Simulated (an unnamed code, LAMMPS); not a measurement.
# Glassy 29Li2O-71TiO2 (mol %) (114 atoms): a short ab initio trajectory, part 2 of 3

Wanted: a short trajectory of glassy 29Li2O-71TiO2 (mol %) (114 atoms) with its pair distributions.

unnamed code; Kohn-Sham DFT, r2SCAN, PAW (set soft_2), plane waves.

The cell: 22 Li, 27 Ti and 65 O. The quench rate of 30 K/ps is orders of magnitude faster than experiment. The network of bonds at the start is that of the classical potential that made the cell. Only the Γ point is sampled, in a cell whose shortest periodic width is 11 Å.

So far. Step 3 (Dynamics started at 300 K): Mean square displacement from the first frame to the last: Li 0.18 Å², Ti 0.042 Å², O 0.063 Å².

### Step 3. Dynamics started at 300 K (continued)

Mean square displacement against time lag:

```csv
time lag (fs),Li (Å²),O (Å²),Ti (Å²)
1.0,1.3e-4,5.9e-5,2.2e-5
2.0,5.3e-4,2.3e-4,8.6e-5
4.0,0.00210,9.3e-4,3.4e-4
6.0,0.00469,0.00208,7.7e-4
7.0,0.00636,0.00281,0.00104
9.0,0.0104,0.00456,0.00169
11.0,0.0153,0.00665,0.00249
12.0,0.0180,0.00781,0.00294
14.0,0.0240,0.0103,0.00393
16.0,0.0306,0.0130,0.00503
17.0,0.0341,0.0144,0.00561
19.0,0.0413,0.0172,0.00684
21.0,0.0488,0.0200,0.00813
22.0,0.0527,0.0214,0.00880
24.0,0.0603,0.0242,0.0102
26.0,0.0679,0.0268,0.0116
27.0,0.0717,0.0281,0.0123
29.0,0.0791,0.0306,0.0138
31.0,0.0862,0.0329,0.0152
32.0,0.0896,0.0340,0.0160
34.0,0.0963,0.0360,0.0174
36.0,0.103,0.0379,0.0189
37.0,0.106,0.0388,0.0196
39.0,0.111,0.0405,0.0211
41.0,0.117,0.0420,0.0226
```

Over the second half of 82 fs the temperature averages 379 K, falling from about 398 to 365 K (means over the first and last quarter of that half). The conserved energy stays within 0.046 meV/atom, peak to peak. From first frame to last Li has the largest mean square displacement, 0.18 Å² at the end; the farthest move is 0.71 Å. The mean temperature of 379 K lies well off the 300 K of the input, so the thermostat hasn't yet brought the run to equilibrium. The count of bonds goes from 233 in the first frame to 239 in the last, by one set of cutoffs: 5 pairs passed out of them and 11 came within. The run spans 0.08 ps, too short for its means to be equilibrium values.

### Step 4. Local order late in the run

The g(r) is a mean over the second half; what follows it is taken at the last frame.

Density 3.25 g/cm³, 11.15 Å³ an atom.

Mean of 15 frames. g(r), total and by pair (bins of 0.2 Å):

```csv
r (Å),total,O-O,O-Ti,O-Li,Ti-Ti,Ti-Li,Li-Li
1.70,0.52,0.00,1.64,0.36,0.00,0.00,0.00
1.90,2.58,0.00,6.58,3.69,0.00,0.00,0.00
2.10,1.11,0.00,1.84,2.81,0.00,0.00,0.00
2.30,0.41,0.02,0.49,1.14,0.00,0.00,0.62
2.50,0.47,0.83,0.11,0.47,0.00,0.14,1.54
2.70,1.18,2.61,0.08,0.27,0.02,2.12,1.46
2.90,1.34,2.46,0.19,0.66,0.45,2.74,1.88
3.10,1.15,1.80,0.24,0.68,0.97,2.74,1.11
3.30,0.91,1.02,0.47,0.72,1.15,1.99,1.10
3.50,0.99,0.77,0.83,0.82,3.20,1.39,0.81
3.70,1.02,0.78,1.13,1.06,2.00,1.09,0.46
3.90,0.92,0.74,1.09,1.26,1.01,0.37,0.49
4.10,0.95,0.52,1.59,1.21,0.60,0.27,0.75
4.30,1.04,0.58,1.48,1.42,0.83,0.70,0.72
4.50,1.06,0.65,1.63,1.35,0.51,0.74,0.57
4.70,1.05,0.89,1.25,1.23,0.83,0.78,0.80
4.90,0.96,1.10,1.02,0.78,0.93,0.68,1.04
5.10,0.95,1.25,0.80,0.76,0.64,0.93,1.08
5.30,1.06,1.40,0.79,0.82,1.27,1.05,1.35
```

Bonds by pair of elements; cutoffs follow the first minimum of g(r), held within bounds set by covalent radii, and pairs that aren't listed don't count as bonded:

```
pair A-B  cutoff (Å)  bonds  mean length (Å)  spread (Å)  shortest (Å)  B about A  A about B
    O-Ti        2.64    139             1.95       0.155          1.72       2.14       5.15
    O-Li        2.58    100             2.09       0.189          1.76       1.54       4.54
```

How many atoms have how many bonded neighbours:

```
element  mean  2   3   4   5  6
     Li  4.54  0   1  10   9  2
      O  3.68  3  24  29   9  0
     Ti  5.15  0   0   3  17  7
```

Bond angles, per cent of each kind in bins of 5°:

```
angle (°)  O-Ti-O  Li-O-Ti  O-Li-O  Ti-O-Ti  Li-O-Li
    65–70     0.0      0.0     1.6      0.0      2.0
    70–75     2.7      1.0     6.0      0.0      3.9
    75–80     5.1      4.5    10.4      0.0      9.8
    80–85     8.5      7.9     8.2      0.0     13.7
    85–90    13.3     16.8     8.2      1.2     15.7
    90–95    17.1     13.9     4.9      5.8      7.8
   95–100    10.6     11.9     9.8      3.5      7.8
  100–105     7.8      6.9     7.1      7.0      7.8
  105–110     6.1      8.4     4.9      5.8      2.0
  110–115     3.8      5.0     4.4      2.3      2.0
  115–120     5.5      5.5     7.6      3.5      0.0
  120–125     1.7      5.0     3.3     11.6      2.0
  125–130     0.3      4.0     2.7     12.8      0.0
  130–135     0.7      2.5     3.3     11.6      5.9
  135–140     1.0      3.0     2.7      7.0      3.9
  140–145     1.0      1.0     4.9      5.8      2.0
  145–150     0.7      1.0     2.2      7.0      2.0
  150–155     2.4      0.5     2.2      2.3      0.0
  155–160     2.4      0.5     2.7      5.8      2.0
  160–165     3.1      0.5     1.1      2.3      3.9
  165–170     2.4      0.5     1.1      1.2      2.0
  170–175     2.7      0.0     0.5      3.5      0.0
  175–180     1.0      0.0     0.0      0.0      3.9
```

Bond angles (no mean is given where the spread exceeds 20°):

```
  angle  count  mean (°)  spread (°)
 O-Ti-O    293         -           -
Li-O-Ti    202       103        18.5
 O-Li-O    183         -           -
Ti-O-Ti     86         -           -
Li-O-Li     51         -           -
```

Bond length by coordination (bonds to H left out):

```
element  coordination  atoms  mean bond length (Å)
     Li             3      1                  1.94
     Li             4     10                  2.04
     Li             5      9                  2.12
     Li             6      2                  2.16
      O             2      3                  1.83
      O             3     24                  1.96
      O             4     29                  2.02
      O             5      9                  2.07
     Ti             4      3                  1.81
     Ti             5     17                  1.93
     Ti             6      7                  2.01
```

Rings of the network by King's shortest-path rule, up to 12 atoms, one path for each pair of neighbours; H, halogens, alkali and alkaline-earth atoms are left out, and the last column divides by all other atoms, bonded or not:

```
ring size (atoms)  rings  per network atom
                4      9             0.098
                6     22             0.239
                8     38             0.413
               10     35              0.38
               12     35              0.38
```

For some of the pairs, g(r) has its first main peak near 2.8 Å (O-O), 1.9 Å (O-Ti), 2.0 Å (O-Li), 3.5 Å (Ti-Ti) and 3.2 Å (Ti-Li). With the cutoffs above, 45 % of Li atoms have 4, 45 % of O atoms have 4 and 63 % of Ti atoms have 5 bonded neighbours. Rings of 8 atoms are the most common (27 % of those counted); sizes run from 4 to 12, where the search stops.

### Step 5. Single point at the last frame

The last frame is solved once more, with the analyses that the dynamics left out.

The input, input.yaml:

```yaml
crystal:
  lattice:
    - [10.83234, 0.0, 0.0]
    - [0.0, 10.83234, 0.0]
    - [0.0, 0.0, 10.83234]
  atoms:
    - { symbol: Li, position: [0.79347, 0.04276, 0.98594] }
    - { symbol: Li, position: [0.96017, 0.80676, 0.61021] }
    - { symbol: Li, position: [0.14042, 0.00377, 0.6495] }
    - { symbol: Li, position: [0.52191, 0.61082, 0.16044] }
    - { symbol: Li, position: [0.7254, 0.59217, 0.39826] }
    - { symbol: Li, position: [0.65567, 0.92264, 0.79463] }
    - { symbol: Li, position: [0.01912, 0.57461, 0.1538] }
    - { symbol: Li, position: [0.26645, 0.22634, 0.10075] }
    - { symbol: Li, position: [0.65235, 0.10781, 0.40376] }
    - { symbol: Li, position: [0.67179, 0.17543, 0.13951] }
    - { symbol: Li, position: [0.33722, 0.29512, 0.84756] }
    - { symbol: Li, position: [0.81621, 0.2981, 0.76452] }
    - { symbol: Li, position: [0.48323, 0.80768, 0.30268] }
    - { symbol: Li, position: [0.46416, 0.14348, 0.03439] }
    - { symbol: Li, position: [0.22223, 0.71462, 0.17977] }
    - { symbol: Li, position: [0.6136, 0.94914, 0.10304] }
    - { symbol: Li, position: [0.37048, 0.56865, 0.72598] }
    - { symbol: Li, position: [0.12554, 0.93502, 0.26772] }
    - { symbol: Li, position: [0.37503, 0.82869, 0.7307] }
    - { symbol: Li, position: [0.83494, 0.00706, 0.2632] }
    - { symbol: Li, position: [0.5818, 0.43045, 0.69961] }
    - { symbol: Li, position: [0.19221, 0.15008, 0.41191] }
    - { symbol: Ti, position: [0.44087, 0.06505, 0.60089] }
    - { symbol: Ti, position: [0.91785, 0.0761, 0.47982] }
    - { symbol: Ti, position: [0.29291, 0.51867, 0.02801] }
    - { symbol: Ti, position: [0.48936, 0.61571, 0.4988] }
    - { symbol: Ti, position: [0.61532, 0.17322, 0.842] }
    - { symbol: Ti, position: [0.15281, 0.66669, 0.79023] }
    - { symbol: Ti, position: [0.2263, 0.00722, 0.94655] }
    - { symbol: Ti, position: [0.07037, 0.30098, 0.62839] }
    - { symbol: Ti, position: [0.68347, 0.86024, 0.51179] }
    - { symbol: Ti, position: [0.42902, 0.82877, 0.01688] }
    - { symbol: Ti, position: [0.62011, 0.68593, 0.77101] }
    - { symbol: Ti, position: [0.3767, 0.31933, 0.50234] }
    - { symbol: Ti, position: [0.84791, 0.53273, 0.96694] }
    - { symbol: Ti, position: [0.94534, 0.05443, 0.78841] }
    - { symbol: Ti, position: [0.86744, 0.57151, 0.63368] }
    - { symbol: Ti, position: [0.49883, 0.38841, 0.26166] }
    - { symbol: Ti, position: [0.81006, 0.3505, 0.21722] }
    - { symbol: Ti, position: [0.40424, 0.07961, 0.26657] }
    - { symbol: Ti, position: [0.74633, 0.74564, 0.12796] }
    - { symbol: Ti, position: [0.03759, 0.18705, 0.19181] }
    - { symbol: Ti, position: [0.08628, 0.33363, 0.89852] }
    - { symbol: Ti, position: [0.00181, 0.83865, 0.02932] }
    - { symbol: Ti, position: [0.17047, 0.44296, 0.33348] }
    - { symbol: Ti, position: [0.5948, 0.43444, 0.97033] }
    - { symbol: Ti, position: [0.26182, 0.83457, 0.4802] }
    - { symbol: Ti, position: [0.97316, 0.71084, 0.3592] }
    - { symbol: Ti, position: [0.69568, 0.34362, 0.50673] }
    - { symbol: O, position: [0.10483, 0.76865, 0.91772] }
    - { symbol: O, position: [0.42413, 0.2291, 0.184] }
    - { symbol: O, position: [0.98449, 0.2303, 0.77588] }
    - { symbol: O, position: [0.03758, 0.76964, 0.19714] }
    - { symbol: O, position: [0.29315, 0.1515, 0.9455] }
    - { symbol: O, position: [0.54801, 0.30177, 0.42327] }
    - { symbol: O, position: [0.56695, 0.77997, 0.13851] }
    - { symbol: O, position: [0.23313, 0.36743, 0.98521] }
    - { symbol: O, position: [0.04158, 0.22699, 0.02708] }
    - { symbol: O, position: [0.07225, 0.15535, 0.54421] }
    - { symbol: O, position: [0.91478, 0.94197, 0.91568] }
    - { symbol: O, position: [0.60531, 0.73328, 0.43511] }
    - { symbol: O, position: [0.31487, 0.91439, 0.34212] }
    - { symbol: O, position: [0.01482, 0.63439, 0.69453] }
    - { symbol: O, position: [0.42485, 0.46548, 0.57517] }
    - { symbol: O, position: [0.19948, 0.36681, 0.50732] }
    - { symbol: O, position: [0.7884, 0.60215, 0.77297] }
    - { symbol: O, position: [0.3973, 0.97145, 0.10377] }
    - { symbol: O, position: [0.87823, 0.68874, 0.0145] }
    - { symbol: O, position: [0.65138, 0.35087, 0.16118] }
    - { symbol: O, position: [0.31635, 0.95562, 0.59679] }
    - { symbol: O, position: [0.93876, 0.98593, 0.64076] }
    - { symbol: O, position: [0.80088, 0.94242, 0.42536] }
    - { symbol: O, position: [0.81785, 0.67783, 0.25919] }
    - { symbol: O, position: [0.33359, 0.87901, 0.87962] }
    - { symbol: O, position: [0.56503, 0.04932, 0.27186] }
    - { symbol: O, position: [0.12162, 0.95075, 0.07652] }
    - { symbol: O, position: [0.98591, 0.07225, 0.3319] }
    - { symbol: O, position: [0.56126, 0.97043, 0.52198] }
    [... 30 atom lines left out ...]
    - { symbol: O, position: [0.93816, 0.40634, 0.61119] }
    - { symbol: O, position: [0.1179, 0.03834, 0.81203] }
    - { symbol: O, position: [0.74553, 0.39244, 0.91284] }
    - { symbol: O, position: [0.90411, 0.44516, 0.12402] }
    - { symbol: O, position: [0.06621, 0.33936, 0.26304] }
    - { symbol: O, position: [0.56933, 0.79535, 0.88477] }
kpoints:
  mp_grid: { grid: [1, 1, 1] }
hamiltonian:
  xc: r2scan
scf:
  occupations: { method: fermi_dirac, width: 0.05 }
output:
  forces: true
  stress: true
  populations: true
  dos:
    method: { smearing: { sigma: 0.1 } }
    de: 0.1
    projected: { site_lists: { Li: [Li], O: [O], Ti: [Ti] } }
  eigenvalues: true
  write_density: true
  write_potential: true
  volumetric_format: npy
```

Started as:

```
$ dft run input.yaml --threads 4 --pin off --max-ram 8192MiB --backend cpu --events-out ev --progress --plain --runs-dir out
```

What it wrote:

```text
[...]
Crystal: 114 atoms, lattice volume = 1271.062 Å³
Basis set: ecut = 500 eV, 32423 PW (Γ), exchange–correlation on 320×320×320 points (64 copies of the dense FFT grid, shifted against one another)
Bands: 504, of which v1, the nominal top of the filled ones, is band 390 counted from 1 (389 counted from 0)
Symmetry: 1 space group operations
[...]
k-points: 1
[...]
SCF iter   1: F=—  HF=-109248.842946 eV  |F-HF|=—  |Δ(HF+E_count)|=         —  Δρ=2.36e-2  dr2=8.99e0  dr2_τ=6.02e0  ethr=1.77e-3  ⟨swp⟩=5.0  Hψ=1895  notcnv=0  defer=44
[...]
SCF iter  13: F=-109249.708001 eV  HF=-109249.708001 eV  |F-HF|=7.49e-9  |Δ(HF+E_count)|=   2.69e-9  Δρ=1.01e-6  dr2=1.47e-8  dr2_τ=1.69e-9  ethr=1.28e-11  ⟨swp⟩=7.0  Hψ=2497  notcnv=0
SCF 1 converged in 13 iterations: F = -109249.708001 eV  dr2 = 1.47e-8
[...]
SCF converged after 13 iterations
Free energy (F): -109249.708001 eV
[...]
Internal energy: -109249.708001 eV  (E = F + TS)
E sigma→0 (E₀):  -109249.708001 eV
Fermi energy:    6.988907 eV
[...]
--- Forces (eV/Å), atoms counted from 1 ---
  atom   1  Li    -0.00967212    -0.18603432     0.26866135
  atom   2  Li     0.16013742    -0.14184402     0.02709855
  atom   3  Li     0.22541898     0.23187641    -0.04775682
  atom   4  Li     0.24557465     0.30381746    -0.37654607
  atom   5  Li     0.09143387    -0.09662292    -0.37505805
  atom   6  Li     0.01116998     0.64597718     0.01856382
  atom   7  Li     0.03027804    -0.03457537     0.22892466
  atom   8  Li     0.07098659     0.47759999    -0.13512043
  atom   9  Li    -0.29733671    -0.30575067     0.33502685
  atom  10  Li    -0.49385209    -0.24005380     0.10105427
  atom  11  Li    -0.00754394    -0.45085814    -0.48748994
  atom  12  Li     0.20812832     0.00774295    -0.00006782
  atom  13  Li     0.15516822     0.33431681     0.16283898
  atom  14  Li    -0.60526136     0.13356161    -0.45876191
[...]
atom 113  O     -0.03986083    -0.67147363     0.59650833
  atom 114  O     -0.05058782     0.31667085     0.57511351
  max |Σ_I F_I| component: 2.17e-4 eV/Å
--- Stress (GPa, compression-positive) ---
       -1.855733       1.890454      -1.892583
        1.890443       0.128971       1.709415
       -1.892584       1.709417      -3.376808
  P = ⅓ Tr σ = -1.7012 GPa (-17.012 kbar)
--- Band table (eV) ---
[...]
--- Löwdin populations: 114 sites ---
  site symbol       q [e]
     0     Li      2.2477
     1     Li      2.2676
     2     Li      2.2645
[...]
113      O      6.7685
  spilling = 0.004640 (of n_electrons = 780.000000)
```

It took 28 s on 4 threads of AMD EPYC 9R45, shared host; peak memory 3.8 GiB; 1.8 min of CPU time.

Numbers from this run:

| Quantity | Value |
| --- | --- |
| free energy | -109249.7080 eV |
| free energy per atom | -958.3308 eV/atom |
| SCF cycles | 13 |
| pressure | -1.701 GPa |
| r.m.s. force component | 0.6889 eV/Å |
| longest force | 2.655 eV/Å |
| Fermi energy | 6.989 eV |
| gap (highest filled to lowest empty level) | 2.543 eV |
| spilling of the projection | 0.00464 |

Neighbours are counted within 2.64 Å (O-Ti), 2.58 Å (O-Li), the cutoffs taken from the dynamics.

Length of the force by element and coordination:

```
element  coordination  atoms  mean length of the force (eV/Å)  spread  least   most
     Li           all     22                            0.512   0.230  0.168   1.10
     Li             3      1                            0.750       0  0.750  0.750
     Li             4     10                            0.496   0.189  0.216  0.919
     Li             5      9                            0.525   0.283  0.168   1.10
     Li             6      2                            0.415  0.0169  0.398  0.432
      O           all     65                             1.08   0.529  0.153   2.63
      O             2      3                            0.883   0.154  0.687   1.06
      O             3     24                             1.21   0.539  0.573   2.63
      O             4     29                             1.04   0.552  0.309   2.37
      O             5      9                            0.895   0.399  0.153   1.43
     Ti           all     27                             1.39   0.597  0.421   2.66
     Ti             4      3                             1.97   0.534   1.35   2.66
     Ti             5     17                             1.36   0.520  0.421   2.38
     Ti             6      7                             1.22   0.645  0.455   2.34
```

Löwdin charges by element and coordination (they lack the spilled electrons, 0.032 e an atom on average):

```
element  coordination  atoms  mean charge (e)  spread   least    most
     Li           all     22            0.732  0.0115   0.706   0.755
     Li             3      1            0.755       0   0.755   0.755
     Li             4     10            0.738  0.0085   0.725   0.752
     Li             5      9            0.726  0.0051   0.716   0.734
     Li             6      2            0.715  0.0091   0.706   0.724
      O           all     65           -0.774  0.0805   -1.02  -0.579
      O             2      3           -0.628  0.0367  -0.667  -0.579
      O             3     24           -0.724  0.0515  -0.815  -0.618
      O             4     29           -0.797  0.0435  -0.924  -0.694
      O             5      9           -0.884  0.0739   -1.02  -0.773
     Ti           all     27             1.40  0.0258    1.34    1.45
     Ti             4      3             1.36  0.0184    1.34    1.38
     Ti             5     17             1.40   0.023    1.38    1.45
     Ti             6      7             1.41  0.0188    1.39    1.44
```

Density of states as counts of states in windows of 1 eV (from the Fermi level), total and the larger projections:

| from (eV) | to (eV) | total | O p | Ti d |
| --- | --- | --- | --- | --- |
| -18 | -17 | 7.5 | 0.0 | 0.3 |
| -17 | -7 | 0.0 | 0.0 | 0.0 |
| -7 | -6 | 5.0 | 3.5 | 1.1 |
| -6 | -5 | 95.4 | 69.0 | 21.4 |
| -5 | -4 | 90.8 | 70.6 | 15.8 |
| -4 | -3 | 81.9 | 69.4 | 9.1 |
| -3 | -2 | 88.8 | 80.6 | 5.6 |
| -2 | -1 | 28.1 | 26.3 | 1.1 |
| -1 | 1 | 0.0 | 0.0 | 0.0 |
| 1 | 2 | 32.5 | 3.0 | 28.5 |
| 2 | 3 | 76.2 | 10.9 | 61.7 |
| 3 | 4 | 64.6 | 12.4 | 47.4 |

Between -26 and -18 eV lie 123 more states.

The stored curve holds about 520 of the 780 electrons; the rest, give or take the few that broadening carries across the Fermi level, lie in deeper levels below its range.

(Part 2 of 3 ends here.)

[Logs are printed without paths, hosts, clocks, repeated set-up lines and the standing remarks that a program may print on its own settings, such as how far it seeks lower states.]

[Hosts, paths, dates, database ids (printed as entryN), source tags and the programs' standing remarks are cut or masked in the printed files.]
